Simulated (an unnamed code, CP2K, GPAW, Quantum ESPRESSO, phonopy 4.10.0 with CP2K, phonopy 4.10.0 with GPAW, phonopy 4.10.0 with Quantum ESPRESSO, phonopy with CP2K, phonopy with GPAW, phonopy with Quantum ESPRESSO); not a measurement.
**KBeIBr2 (P4/mmm): modes at Γ in several programs**

Wanted: relaxed cell and Γ modes of KBeIBr2 (P4/mmm), from more than one program.

Main program and level: Quantum ESPRESSO 7.5; DFT LDA, scalar-relativistic, plane waves, JTH PAW pseudopotentials (first level).

Most raw output is cut from this account.

The structure was built from a prototype and need not be the compound's stable phase.

### 1. The starting structure

Symmetry: P4/mmm, No. 123, tetragonal system. Conventional cell: a = 4.831 Å, b = 4.831 Å, c = 4.831 Å, α = 90.00°, β = 90.00°, γ = 90.00°. Nearest to K lie 8 Br at 3.42 Å and 4 I at 3.42 Å. Nearest to Be lie 4 Br at 2.42 Å and 2 I at 2.42 Å. Br has 2 Be at 2.42 Å and 4 K at 3.42 Å nearest. I has 2 Be at 2.42 Å and 4 K at 3.42 Å nearest. Farther neighbours and most contacts between anions are not listed.

### 2. A first look

A cheap run with smearing and empty bands tells whether the crystal has a gap, which sets the smearing width and the k meshes later on.

This step: DFT LDA, scalar-relativistic, plane waves, PAW; PAW set soft_1 (unnamed code).

File input.yaml:

```yaml
crystal:
  lattice:
    - [4.8306, 0.0, 0.0]
    - [0.0, 4.8306, 0.0]
    - [0.0, 0.0, 4.8306]
  atoms:
    - { symbol: K, position: [0.0, 0.0, 0.0] }
    - { symbol: Be, position: [0.5, 0.5, 0.5] }
    - { symbol: Br, position: [0.5, 0.0, 0.5] }
    - { symbol: Br, position: [0.0, 0.5, 0.5] }
    - { symbol: I, position: [0.5, 0.5, 0.0] }
kpoints:
  mp_grid: { grid: [4, 4, 4] }
hamiltonian:
  xc: lda
  pseudopotentials: { kind: paw, paw: { folder: soft_1 }, xc_functional: pbe }
scf:
  occupations: { method: gaussian, width: 0.1 }
output:
  forces: true
  stress: true
  eigenvalues: true
```

Run with:

```sh
dft run input.yaml --threads 4 --pin off --max-ram 9216MiB --backend cpu --events-out ev --progress --plain --runs-dir out
```

Elapsed: 2 s, on 4 threads of Arm Neoverse N1, shared host; peak memory 0.42 GiB.

Numbers from this step:

* pressure: 6.187 GPa
* volume per atom: 22.54 Å³
* gap on the k-mesh: 0.2844 eV

A gap of 0.28 eV on this mesh is too small to trust, so smearing is kept; the start stands at 6.2 GPa.

### 3. The level's own cell, Quantum ESPRESSO LDA

A level has its own equilibrium cell, which is sought here; levels that aren't relaxed below take the first one's cell. Plane waves with JTH PAW potentials: the basis doesn't move with the atoms and converges with the cutoff.

This step: DFT LDA, scalar-relativistic, plane waves, JTH PAW pseudopotentials (Quantum ESPRESSO 7.5).

File relax.py:

```python
import os
import numpy as np
from ase.io import read, write
from ase.calculators.espresso import Espresso, EspressoProfile
from ase.constraints import FixSymmetry
from ase.optimize import BFGS
from ase.filters import FrechetCellFilter

def calculator(label):
    return Espresso(profile=EspressoProfile(command='mpirun -n 4 pw.x -nk 4', pseudo_dir=os.path.abspath('pseudo')), directory=label,
                    pseudopotentials={'K': 'K.upf', 'Be': 'Be.upf', 'Br': 'Br.upf', 'I': 'I.upf'}, kpts=(6, 6, 6),
                    input_data=dict(ecutwfc=68.0, ecutrho=340.0, occupations='smearing', smearing='gaussian', degauss=0.002, conv_thr=1e-10,
                                    mixing_beta=0.7, electron_maxstep=200, tprnfor=True, tstress=True, disk_io='none'))

atoms = read('POSCAR')
atoms.set_constraint(FixSymmetry(atoms, symprec=1e-3))
atoms.calc = calculator('relax')
opt = BFGS(FrechetCellFilter(atoms), trajectory='relax.traj')
if not opt.run(fmax=0.002, steps=80):
    raise RuntimeError('relaxation not converged')
print('cell', atoms.cell.cellpar().round(4), 'volume per atom', round(atoms.get_volume() / len(atoms), 4))
```

File POSCAR:

```
K  Be Br I 
 1.0000000000000000
     4.8305999999999996    0.0000000000000000    0.0000000000000000
     0.0000000000000000    4.8305999999999996    0.0000000000000000
     0.0000000000000000    0.0000000000000000    4.8305999999999996
 K   Be  Br  I  
   1   1   2   1
Direct
  0.0000000000000000  0.0000000000000000  0.0000000000000000
  0.5000000000000000  0.5000000000000000  0.5000000000000000
  0.5000000000000000  0.0000000000000000  0.5000000000000000
  0.0000000000000000  0.5000000000000000  0.5000000000000000
  0.5000000000000000  0.5000000000000000  0.0000000000000000
```

Run with:

```sh
python relax.py
```

Relaxation path:

```tsv
step	energy less that of the first step (eV)	volume (Å³)
1	0.0000	112.72
2	-0.0377	113.58
3	-0.2801	122.56
4	-0.3196	127.54
5	-0.3222	128.53
6	-0.3247	129.15
7	-0.3319	130.12
8	-0.3443	130.70
9	-0.3583	130.04
10	-0.3642	128.52
11	-0.3660	127.36
12	-0.3661	127.09
```

```tsv
cell as run	before	after	change
a (Å)	4.831	4.843	+0.3 %
b (Å)	4.831	4.843	+0.3 %
c (Å)	4.831	5.418	+12.2 %
volume (Å³/atom)	22.54	25.42	+12.8 %
```

The relaxed structure:

```
K Be Br I
1.0
     4.84321    0.00000    0.00000
     0.00000    4.84321    0.00000
     0.00000    0.00000    5.41821
K Be Br I
1 1 2 1
Direct
  0.00000 0.00000 0.00000
  0.50000 0.50000 0.50000
  0.50000 0.00000 0.50000
  0.00000 0.50000 0.50000
  0.50000 0.50000 0.00000
```

Numbers from this step:

- volume per atom: 25.42 Å³

The cutoff is raised for this step, since the stress converges more slowly than the forces and a low one would shrink the cell.

### 4. Forces on displaced atoms, Quantum ESPRESSO LDA (own cell)

At the zone centre all cells move alike, so single atoms of the unit cell are moved, by 0.02 Å along the few directions that symmetry leaves unlike.

File forces.py:

```python
import os
import numpy as np
from ase.io import read, write
from ase.calculators.espresso import Espresso, EspressoProfile
from glob import glob

def calculator(label):
    return Espresso(profile=EspressoProfile(command='mpirun -n 4 pw.x -nk 4', pseudo_dir=os.path.abspath('pseudo')), directory=label,
                    pseudopotentials={'K': 'K.upf', 'Be': 'Be.upf', 'Br': 'Br.upf', 'I': 'I.upf'}, kpts=(6, 6, 6),
                    input_data=dict(ecutwfc=50.0, ecutrho=250.0, occupations='smearing', smearing='gaussian', degauss=0.002, conv_thr=1e-10,
                                    mixing_beta=0.7, electron_maxstep=200, tprnfor=True, tstress=False, disk_io='none'))

forces = []
for name in sorted(glob('POSCAR-*')):
    atoms = read(name, format='vasp')
    atoms.calc = calculator(name.replace('POSCAR', 'disp'))
    forces.append(atoms.get_forces())
    print(name, 'energy', round(atoms.get_potential_energy(), 6), 'eV  largest force', round(float(abs(forces[-1]).max()), 5), 'eV/A', flush=True)
np.save('forces.npy', np.array(forces))
```

File POSCAR:

```
K  Be Br I 
 1.0000000000000000
     4.8432122000000009    0.0000000000000000    0.0000000000000000
     0.0000000000000000    4.8432122000000009    0.0000000000000000
     0.0000000000000000    0.0000000000000000    5.4182063999999999
 K   Be  Br  I  
   1   1   2   1
Direct
  0.0000000000000000  0.0000000000000000  0.0000000000000000
  0.5000000000000000  0.5000000000000000  0.5000000000000000
  0.5000000000000000  0.0000000000000000  0.5000000000000000
  0.0000000000000000  0.5000000000000000  0.5000000000000000
  0.5000000000000000  0.5000000000000000  0.0000000000000000
```

File displace.py:

```python
import phonopy
from phonopy.interface.calculator import read_crystal_structure, write_supercells_with_displacements

cell, info = read_crystal_structure('POSCAR', interface_mode='vasp')
ph = phonopy.Phonopy(cell, supercell_matrix=[1, 1, 1], primitive_matrix='P')
ph.generate_displacements(distance=0.02)
write_supercells_with_displacements('vasp', ph.supercell, ph.supercells_with_displacements)
ph.save('phonopy_disp.yaml')
print(len(ph.supercells_with_displacements), 'displaced supercells of', len(ph.supercell), 'atoms')
```

Run with:

```sh
python displace.py
python forces.py
```

The largest force components lie between 0.020 and 0.037 eV/Å. The forces are taken at 50 Ry, well under the cutoff of the relaxation, so they carry a larger basis error.

### 5. Force constants by phonopy, Quantum ESPRESSO LDA (own cell)

Forces over shifts give the constants, symmetry fills in the rest, and the drift of the forces is removed so that the acoustic modes vanish at Γ.

File phonons.py:

```python
import numpy as np
import phonopy

ph = phonopy.load('phonopy_disp.yaml', produce_fc=False, is_nac=False)
f = np.load('forces.npy')
ph.forces = f - f.mean(axis=1, keepdims=True)
ph.produce_force_constants()
ph.symmetrize_force_constants()
ph.run_qpoints([[0, 0, 0]])
print('THz', np.round(ph.qpoints.frequencies[0], 3))
ph.set_irreps([0, 0, 0], degeneracy_tolerance=0.05)
ph.show_irreps()
```

Run with:

```sh
python phonons.py
```

Worked out from the results:

```yaml
highest_optical_zone_centre_mode_no_lo_to_term: 121.5 cm⁻¹
lowest_optical_zone_centre_mode: -279.5 cm⁻¹
```

No LO-TO term; unit eigenvectors of the mass-weighted matrix. The modes at Γ (shares of kinetic energy by element, %) (negative means imaginary):

```tsv
mode	frequency (cm⁻¹)	K %	Be %	Br %	I %
1	-279.5	0	95	4	0
2	-279.5	0	95	4	0
3	-278.2	0	96	1	3
4	-22.5	88	1	5	6
5	0.0	12	3	48	38
6	0.0	12	3	48	38
7	0.0	12	3	48	38
8	40.6	12	1	54	33
9	40.6	12	1	54	33
10	49.1	0	0	100	0
11	107.0	29	1	69	1
12	107.0	29	1	69	1
13	107.2	0	0	46	53
14	121.5	47	0	25	28
15	121.5	47	0	25	28
```

Displacements in mode 1 (-279.5 cm⁻¹), the largest set to 1:
```
K1   0.00  0.00  0.00
Be2  0.00  1.00  0.00
Br3  0.00 -0.07  0.00
Br4  0.00 -0.03  0.00
I5   0.00 -0.01  0.00
```

Displacements in mode 14 (121.5 cm⁻¹), the largest set to 1:
```
K1  -0.04  1.00  0.00
Be2  0.00  0.11  0.00
Br3  0.01  0.43  0.00
Br4 -0.02 -0.26  0.00
I5   0.02 -0.43  0.00
```

The lowest optical mode at Γ is imaginary, 279i cm⁻¹.

### 6. Forces on displaced atoms, GPAW LDA

Plane waves don't move with the atoms and converge with the cutoff; the PAW setups add fixed atomic parts.

This step: DFT LDA, scalar-relativistic, plane waves, GPAW PAW setups (GPAW 26.7.0).

File forces.py:

```python
import os
import numpy as np
from ase.io import read, write
from gpaw import GPAW, PW, FermiDirac
from glob import glob
from ase.parallel import parprint, world

def calculator(label):
    return GPAW(mode=PW(650), xc='LDA', kpts={'size': (6, 6, 6), 'gamma': True}, occupations=FermiDirac(0.01),
                convergence={'forces': 1e-4, 'density': 1e-7}, maxiter=200, txt=label + '.txt')

forces = []
for name in sorted(glob('POSCAR-*')):
    atoms = read(name, format='vasp')
    atoms.calc = calculator(name.replace('POSCAR', 'disp'))
    forces.append(atoms.get_forces())
    parprint(name, 'energy', round(atoms.get_potential_energy(), 6), 'eV  largest force', round(float(abs(forces[-1]).max()), 5), 'eV/A', flush=True)
if world.rank == 0:
    np.save('forces.npy', np.array(forces))
```

POSCAR is that of step 4.

displace.py is that of step 4.

Run with:

```sh
python displace.py
mpirun -n 4 gpaw python forces.py
```

Numbers from this step:

* net force left over, by displaced cell: 0, 0, 0, 0 eV/Å

The largest force components lie between 0.020 and 0.037 eV/Å.

### 7. Force constants by phonopy, GPAW LDA

phonons.py is that of step 5.

Run with:

```sh
python phonons.py
```

Numbers from this step:

* highest optical zone-centre mode (no LO-TO term): 121.3 cm⁻¹
* lowest optical zone-centre mode: -277.5 cm⁻¹

No LO-TO term; unit eigenvectors of the mass-weighted matrix. The modes at Γ (shares of kinetic energy by element, %) (negative means imaginary):

```tsv
mode	frequency (cm⁻¹)	K %	Be %	Br %	I %
1	-277.5	0	96	1	3
2	-275.8	0	95	4	0
3	-275.8	0	95	4	0
4	-24.7	88	1	5	6
5	0.0	12	3	48	38
6	0.0	12	3	48	38
7	0.0	12	3	48	38
8	40.7	12	1	54	33
9	40.7	12	1	54	33
10	48.7	0	0	100	0
11	107.6	34	1	63	1
12	107.6	34	1	63	1
13	107.8	0	0	46	54
14	121.3	42	0	30	28
15	121.3	42	0	30	28
```

The highest optical mode goes from 121.5 cm⁻¹ in the first level to 121.3 cm⁻¹ in the same cell.

### 8. The two compared: Quantum ESPRESSO LDA JTH PAW 50 (own cell) and GPAW LDA 650

Modes are matched by rank at each shared wavevector, so modes of unlike symmetry can be paired where their order differs.

Worked out from the results:

| Quantity | Value |
| --- | --- |
| root-mean-square difference | 1.57 cm⁻¹ |
| largest difference | 3.69 cm⁻¹ |

Mode numbers are those of the first run; the acoustic modes at Γ are left out. Frequencies side by side, by row:

```tsv
q (reciprocal lattice)	mode	Quantum ESPRESSO LDA JTH PAW 50 (own cell) (cm⁻¹)	GPAW LDA 650 (cm⁻¹)
0 0 0	1	-279.5	-277.5
0 0 0	2	-279.5	-275.8
0 0 0	3	-278.2	-275.8
0 0 0	4	-22.48	-24.67
0 0 0	8	40.64	40.74
0 0 0	9	40.64	40.74
0 0 0	10	49.08	48.72
0 0 0	11	107	107.6
0 0 0	12	107	107.6
0 0 0	13	107.2	107.8
0 0 0	14	121.5	121.3
0 0 0	15	121.5	121.3
```

The largest difference on the solved modes is 3.7 cm⁻¹, 1.3 % of the first level's largest frequency in size, between 279i and 276i cm⁻¹ as paired by rank.

### 9. Forces on displaced atoms, CP2K GFN1-xTB

Extended tight binding keeps a minimal basis and fitted matrix elements, to save cost against DFT; its parameters were fitted to molecules.

This step: GFN1-xTB tight binding, periodic (CP2K 2026.2).

File forces.py:

```python
import os
import numpy as np
from ase.io import read, write
from ase.calculators.cp2k import CP2K
from glob import glob

INP = '''&FORCE_EVAL
 &DFT
  &QS
   METHOD xTB
   EPS_DEFAULT 1E-12
   &XTB
    GFN_TYPE 1
    DO_EWALD T
    CHECK_ATOMIC_CHARGES F
   &END
  &END
  &POISSON
   &EWALD
    EWALD_TYPE SPME
    ALPHA 1.0
    GMAX 75
   &END
  &END
  &KPOINTS
   SCHEME MONKHORST-PACK 6 6 6
   GAMMA_CENTERED T
  &END
  &SCF
   EPS_SCF 1E-6
   SCF_GUESS ATOMIC
   ADDED_MOS 10
   &DIAGONALIZATION
   &END
   &MIXING
    METHOD BROYDEN_MIXING
    ALPHA 0.2
    NBUFFER 10
   &END
   &SMEAR
    METHOD FERMI_DIRAC
    ELECTRONIC_TEMPERATURE 300
   &END
  &END
 &END
&END'''

def calculator(label):
    return CP2K(command='mpirun -n 4 cp2k.psmp -s', label=label, xc=None, basis_set=None, basis_set_file=None, potential_file=None,
                pseudo_potential=None, cutoff=None, max_scf=200, poisson_solver=None, stress_tensor=False, print_level='MEDIUM', inp=INP)

forces = []
for name in sorted(glob('POSCAR-*')):
    atoms = read(name, format='vasp')
    atoms.calc = calculator(name.replace('POSCAR', 'disp'))
    forces.append(atoms.get_forces())
    print(name, 'energy', round(atoms.get_potential_energy(), 6), 'eV  largest force', round(float(abs(forces[-1]).max()), 5), 'eV/A', flush=True)
    atoms.calc.close()
np.save('forces.npy', np.array(forces))
```

POSCAR is that of step 6.

Changes to displace.py since step 6:

```diff
@@ -5,3 +5,3 @@
 ph = phonopy.Phonopy(cell, supercell_matrix=[1, 1, 1], primitive_matrix='P')
-ph.generate_displacements(distance=0.02)
+ph.generate_displacements(distance=0.03)
 write_supercells_with_displacements('vasp', ph.supercell, ph.supercells_with_displacements)
```

Run with:

```sh
python displace.py
python forces.py
```

The largest force components lie between 0.039 and 0.10 eV/Å.

### 10. From forces to phonons, CP2K GFN1-xTB

phonons.py is that of step 7.

Run with:

```sh
python phonons.py
```

Worked out from the results:

```yaml
highest_optical_zone_centre_mode_no_lo_to_term: 168.5 cm⁻¹
lowest_optical_zone_centre_mode: -243.2 cm⁻¹
```

No LO-TO term; unit eigenvectors of the mass-weighted matrix. The modes at Γ (shares of kinetic energy by element, %) (negative means imaginary):

```tsv
mode	frequency (cm⁻¹)	K %	Be %	Br %	I %
1	-243.2	3	91	6	0
2	-101.1	2	80	18	1
3	-101.1	2	80	18	1
4	-76.3	86	5	6	3
5	0.0	12	3	48	38
6	0.0	12	3	48	38
7	0.0	12	3	48	38
8	35.8	18	5	46	31
9	35.8	18	5	46	31
10	46.3	0	0	100	0
11	125.3	61	0	19	20
12	125.3	61	0	19	20
13	133.3	0	1	40	59
14	168.5	8	12	70	10
15	168.5	8	12	70	10
```

Displacements in mode 1 (-243.2 cm⁻¹), the largest set to 1:
```
K1   0.00  0.00  0.08
Be2  0.00  0.00  1.00
Br3  0.00  0.00 -0.06
Br4  0.00  0.00 -0.06
I5   0.00  0.00 -0.02
```

Displacements in mode 9 (35.8 cm⁻¹), the largest set to 1:
```
K1  -0.91  0.89  0.00
Be2  1.00 -0.98  0.00
Br3  0.86 -0.50  0.00
Br4  0.51 -0.84  0.00
I5  -0.66  0.64  0.00
```

The highest optical mode goes from 122 cm⁻¹ in the first level to 169 cm⁻¹ in the same cell, which was relaxed with LDA and not with GFN1-xTB.

### 11. Side by side: Quantum ESPRESSO LDA JTH PAW 50 (own cell) and CP2K GFN1-xTB

Modes are paired by rank here, not by symmetry.

Worked out from the results:

```
root-mean-square difference : 78.12 cm⁻¹
largest difference          : 178.4 cm⁻¹
```

Mode numbers are those of the first run; the acoustic modes at Γ are left out. Frequencies side by side, by row:

```tsv
q (reciprocal lattice)	mode	Quantum ESPRESSO LDA JTH PAW 50 (own cell) (cm⁻¹)	CP2K GFN1-xTB (cm⁻¹)
0 0 0	1	-279.5	-243.2
0 0 0	2	-279.5	-101.1
0 0 0	3	-278.2	-101.1
0 0 0	4	-22.48	-76.29
0 0 0	8	40.64	35.82
0 0 0	9	40.64	35.82
0 0 0	10	49.08	46.3
0 0 0	11	107	125.3
0 0 0	12	107	125.3
0 0 0	13	107.2	133.3
0 0 0	14	121.5	168.5
0 0 0	15	121.5	168.5
```

The largest difference on the solved modes is 178.4 cm⁻¹, 64 % of the first level's largest frequency in size, between 279i and 101i cm⁻¹ as paired by rank.

### 12. The ladder

Results are set side by side.

Optical modes at the zone centre, no LO-TO term. Levels:

```tsv
level	volume (Å³/atom)	highest (cm⁻¹)	median (cm⁻¹)	lowest optical (cm⁻¹)	imaginary modes
Quantum ESPRESSO LDA JTH PAW 50 (own cell)	25.42	121.5	44.9	-279.5	4
GPAW LDA 650	25.42	121.3	44.7	-277.5	4
CP2K GFN1-xTB	25.42	168.5	41.1	-243.2	4
```

The highest mode spans 121.3 to 168.5 cm⁻¹ over the rows.

### 13. Results

| Item | Value |
| --- | --- |
| space group after relaxation | P4/mmm |
| highest and lowest optical mode, Quantum ESPRESSO LDA JTH PAW 50 (own cell) | 122 and -280 cm⁻¹ |
| highest and lowest optical mode, GPAW LDA 650 | 121 and -278 cm⁻¹ |
| highest and lowest optical mode, CP2K GFN1-xTB | 168 and -243 cm⁻¹ |
| highest optical zone-centre mode (no LO-TO term) (first level) | 121.5 cm⁻¹ |

What this shows: With Quantum ESPRESSO LDA the optical modes of KBeIBr2 at the zone centre run from 279i to 122 cm⁻¹, so the structure is a saddle point at this level. Without the LO-TO term the highest polar mode is the transverse one. In the first level's cell, GPAW LDA 650 misses Quantum ESPRESSO LDA JTH PAW 50 by 0.56 %, and CP2K GFN1-xTB, the farthest, misses it by 28 % of its largest frequency in size (root mean square). GPAW LDA 650 and CP2K GFN1-xTB stand 27 % apart by the same measure. Imaginary modes count as negative numbers here; near zero a small change of the force constants moves a frequency far, so these shares overstate differences in soft modes and another measure could rank the levels otherwise. Where modes are paired by rank, a crossing of modes can hide larger changes than these shares show. Every level has imaginary modes at the zone centre, so this structure is a saddle point. No LO-TO term was added to the displaced-cell results, so polar modes near Γ lack their splitting. Fitted and semiempirical models are trusted only near the systems that they were fitted to. These are harmonic frequencies at zero temperature: anharmonic shifts and linewidths and thermal expansion are left out. Spin-orbit coupling is left out, which can matter for the heavy elements here. The unnamed code's run uses PAW files made for PBE under another functional. The structure is a hypothetical one, built on a prototype.

[Host names and launcher messages were left out of these logs when they were recorded.]

[Logs are printed without paths, hosts, clocks, repeated set-up lines and the standing remarks that a program may print on its own settings, such as how far it seeks lower states.]

[Hosts, paths, dates, database ids (printed as entryN), source tags and the programs' standing remarks are cut or masked in the printed files.]
